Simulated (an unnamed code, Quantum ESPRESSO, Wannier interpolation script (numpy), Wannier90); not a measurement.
# 2H MnI2 monolayer in the unnamed code and in Quantum ESPRESSO with Wannier90, part 3 of 3

The same cell of 2H MnI2 monolayer goes through two programs. Which numbers are robust?

unnamed code, and Quantum ESPRESSO with Wannier90; PBE, plane waves, spinors with spin–orbit coupling; Wannier interpolation.

So far. Step 7 (Sums over the zone): On the meshes from coarse to fine the spin Hall component z:xy at 100 K reads -0.010, -0.010 and -0.010 (hbar/e) e²/h. The value is small. Step 8 (The state with spin–orbit coupling, Quantum ESPRESSO): The run ends ferromagnetic, in the typed pattern.

## 12. Berry-phase sums

Level of this step: Wannier interpolation of PBE plane-wave DFT on spinors with spin-orbit coupling, PseudoDojo norm-conserving fully relativistic potentials; rigid bands, intrinsic parts; majority spin along the axis (Wannier interpolation script (numpy)).

The same sums are made on Wannier90's model.

A script takes Wannier90's subspace and gauge as they are, with no iterations of its own, and reads the exact spin matrices. Pairs of states closer than 0.02 eV are damped in the spin and orbital sums (the key broadening serves the optics alone). Meshes are rounded to multiples of the Wannier mesh, and the results are averaged over the point group, which imposes its zeros and equalities. The cell holds 16.6 Å along the normal, vacuum included. Logs give S/cm of that cell; tables and results give the sheet's conductance, and components with a current or field along the normal have no meaning. The axis is that of the majority spin, which the programs print as a positive magnetization.

File berry.in:

```
seed = w
model = wannier90
reduce_mesh = true
fermi_energy = -0.28194
temperature = 100
threads = 4
moments = 0.000 -0.000 4.467  -0.000 0.000 0.109  0.000 -0.000 0.109
meshes = 48 48 1  100 100 1  148 148 1
outer_window = -14.01 15.96
frozen_window = -14.01 2.26
broadening = 0.2
plane = -0.5 -0.5 -0.0  1 0 0  0 1 0
plane_points = 61
filled_bands = 21
```

On the command line:

```sh
$ python berry.py berry.in
```

Output:

```text
Wannier interpolation of Berry-phase quantities

 bands 94, functions 28, k-points 16 (4 4 1), neighbours 8
 states in the outer window: 82 to 93; frozen: 26 to 27
 subspace: Omega_I = 33.4312 A^2 [...]; least singular value of the projections 4.12e-01; [...]; share on the trial orbitals 0.9558
 total spread 45.5457 A^2
   n      centre (A)                     spread (A^2)
   1    0.0000    0.0000    8.3000     3.4988
   2   -0.0001    0.0000    8.3000     2.2421
   3    0.0000    0.0000    8.3000     0.6152
   4    0.0000    0.0000    8.3000     1.1276
   5    0.0000   -0.0013    8.3000     0.5894
   6    0.0000   -0.0034    8.3000     0.8891
[...]
sums are averaged over 12 operations of the point group (6 with time reversal)
 model ready after 0 s

 anomalous Hall conductivity at the Fermi level (S/cm)
   mesh            T = 0: yz          zx          xy    |  T: yz          zx          xy       seconds   points summed
   48   48    1          0.0         0.0         0.0  |         0.0         0.0         0.0       0.8      2304
  100  100    1          0.0         0.0         0.0  |         0.0         0.0         0.0       0.6      1872
  148  148    1          0.0         0.0         0.0  |         0.0         0.0         0.0       1.3      3952
 mesh 48 48 1: spin Hall z:xy x:yz y:zx      -2.4       1.6       0.7; orbital     -28.6     -15.8     -36.0; Nernst   0.000   0.000   0.000
 mesh 100 100 1: spin Hall z:xy x:yz y:zx      -2.4       1.6       0.7; orbital     -28.6     -15.8     -36.0; Nernst   0.000   0.000   0.000
 mesh 148 148 1: spin Hall z:xy x:yz y:zx      -2.4       1.6       0.7; orbital     -28.6     -15.8     -36.0; Nernst   0.000   0.000   0.000
 largest part removed by the averaging on the shifted mesh 48 48 1 (noise of model and mesh): ahc 0, shc 0, ohc 0

 at the Fermi level, T = 100 K: states below 21.000, density of states 0.000 /eV a cell
[...]
plasma energies xx yy zz (eV):    0.000    0.000    0.000
 spin moment of the model (muB):    0.000    0.000    4.993
 orbital moment about the atoms (muB):   0.0000   0.0000   0.0740
 spin Hall conductivity ((hbar/e) S/cm); rows current, columns field
   x         0.0        0.0        0.0
             0.0        0.0        1.6
             0.0       -0.7        0.0
   y         0.0        0.0       -1.6
             0.0        0.0        0.0
             0.7        0.0        0.0
   z         0.0       -2.4        0.0
             2.4        0.0        0.0
             0.0        0.0        0.0
 orbital (atom-centred) Hall conductivity ((hbar/e) S/cm); rows current, columns field
   x         0.0        0.0        0.0
             0.0        0.0      -15.8
             0.0       36.0        0.0
   y         0.0        0.0       15.8
             0.0        0.0        0.0
           -36.0        0.0        0.0
   z         0.0      -28.6        0.0
            28.6        0.0        0.0
             0.0        0.0        0.0
[...]
curvature map on 61 x 61 points: largest |Omega| x y z (A^2)        0.0        0.0        3.3

 hybrid Wannier centres of the lowest 21 bands of the model
   normal  place   least direct gap (eV)   Chern number
   b3      0.0          1.356                  0

 done after 5 s
```

Elapsed: 5.4 s, on 4 threads of Arm Neoverse V2, shared host; peak memory 0.14 GiB; 13 s of CPU time.

The model follows the run's bands within 1.95 eV of the Fermi energy to 12 meV r.m.s. and 60 meV at worst, inside the 50 and 400 meV that were set as limits.

On the meshes from coarse to fine the Hall conductance at 100 K reads 0.000, 0.000 and 0.000 e²/h. The value is small.

On the meshes from coarse to fine the spin Hall component z:xy at 100 K reads -0.010, -0.010 and -0.010 (hbar/e) e²/h. The value is small.

The flow of the hybrid Wannier centres of the lowest 21 bands gives Chern number 0.

## 13. The two chains compared

Potentials: norm-conserving in the unnamed code, norm-conserving in Quantum ESPRESSO (PseudoDojo in both, but not the same files for I). Cutoffs 1040 and 1115.7 eV, self-consistent meshes 6×6×1 and 6×6×1, smearing 0.05 and 0.05 eV.

```
                                              quantity  unnamed  Quantum ESPRESSO
                          Hall conductivity, xy (e²/h)   -0.001                 0
                        Nernst conductivity, xy (nA/K)        0                 0
                spin Hall conductivity ((hbar/e) e²/h)    -0.01             -0.01
miss along the path near the Fermi energy, r.m.s. (eV)  0.01247            0.0118
```

The runs together. Anomalous Hall conductivity against shift of the Fermi energy, zero at the neutral filling:

```
shift of the Fermi energy (eV)  unnamed (e²/h)  Quantum ESPRESSO (e²/h)
                         -1.50         -0.515                   -0.608
                         -1.35         -0.785                    -0.86
                         -1.20         -0.692                   -0.671
                         -1.05          0.383                      0.7
                         -0.95         -0.022                    -0.11
                         -0.80         -0.431                   -0.433
                         -0.65         -0.122                   -0.123
                         -0.50         -0.008                   -0.006
                         -0.35         -0.001                        0
                         -0.20         -0.001                        0
                         -0.05         -0.001                        0
                          0.00         -0.001                        0
                          0.05         -0.001                        0
                          0.20         -0.001                        0
                          0.35         -0.001                        0
                          0.50         -0.026                   -0.023
                          0.65         -0.114                   -0.111
                          0.80         -0.135                   -0.137
                          0.95              0                        0
                          1.05              0                        0
                          1.20          0.107                    0.155
                          1.35           1.67                     1.75
                          1.50          0.266                    0.271
```

## 14. Results

| Property | Result |
| --- | --- |
| Hall conductivity, xy, the unnamed code | -0.001 e²/h |
| Hall conductivity, xy, Quantum ESPRESSO | 0 e²/h |
| spin Hall conductivity, the unnamed code | -0.01 (hbar/e) e²/h |
| spin Hall conductivity, Quantum ESPRESSO | -0.01 (hbar/e) e²/h |
| index from the hybrid centres | Chern number 0 |

**Reading.** At the Fermi energy the Hall values are small in both programs, -0.001 and 0. The flow of the hybrid Wannier centres of the lowest 21 bands gives Chern number 0. At the Fermi energy the spin Hall values are small in both programs, -0.01 and -0.01. Both models are summed by one script on like meshes, so this tests the states and the Wannier functions, not the sum. The spin operators differ too: projected for the unnamed code, exact for Quantum ESPRESSO. The self-consistent runs give net moments of 4.99 and 4.99 μB a cell. In the results only the spin Hall component with the spin along the moments is given; where spin–orbit splittings are small, it also hangs on the damping of close pairs (0.02 eV here). Only the intrinsic part is computed; wherever there are carriers, scattering adds side-jump and skew parts of either sign. The typed magnetic state was kept; it was not shown to be the lowest, and a real sample may order otherwise. Without a Hubbard U, semilocal functionals describe the d shells of such compounds poorly.

[Logs and program files are shortened in this print: banners, set-up blocks, solver, clock and traceback lines can be left out without a mark of their own.]

[Logs are printed without paths, hosts, clocks, repeated set-up lines and the standing remarks that a program may print on its own settings, such as how far it seeks lower states.]

[Hosts, paths, dates, database ids (printed as entryN), source tags and the programs' standing remarks are cut or masked in the printed files.]

[Where a cell is said to come from a database of computed structures, the database is the Materials Project.]

[Lattice constants of own cells that a recipe calls measured were typed without a cited source.]

[This study's Quantum ESPRESSO runs used version 7.5.]
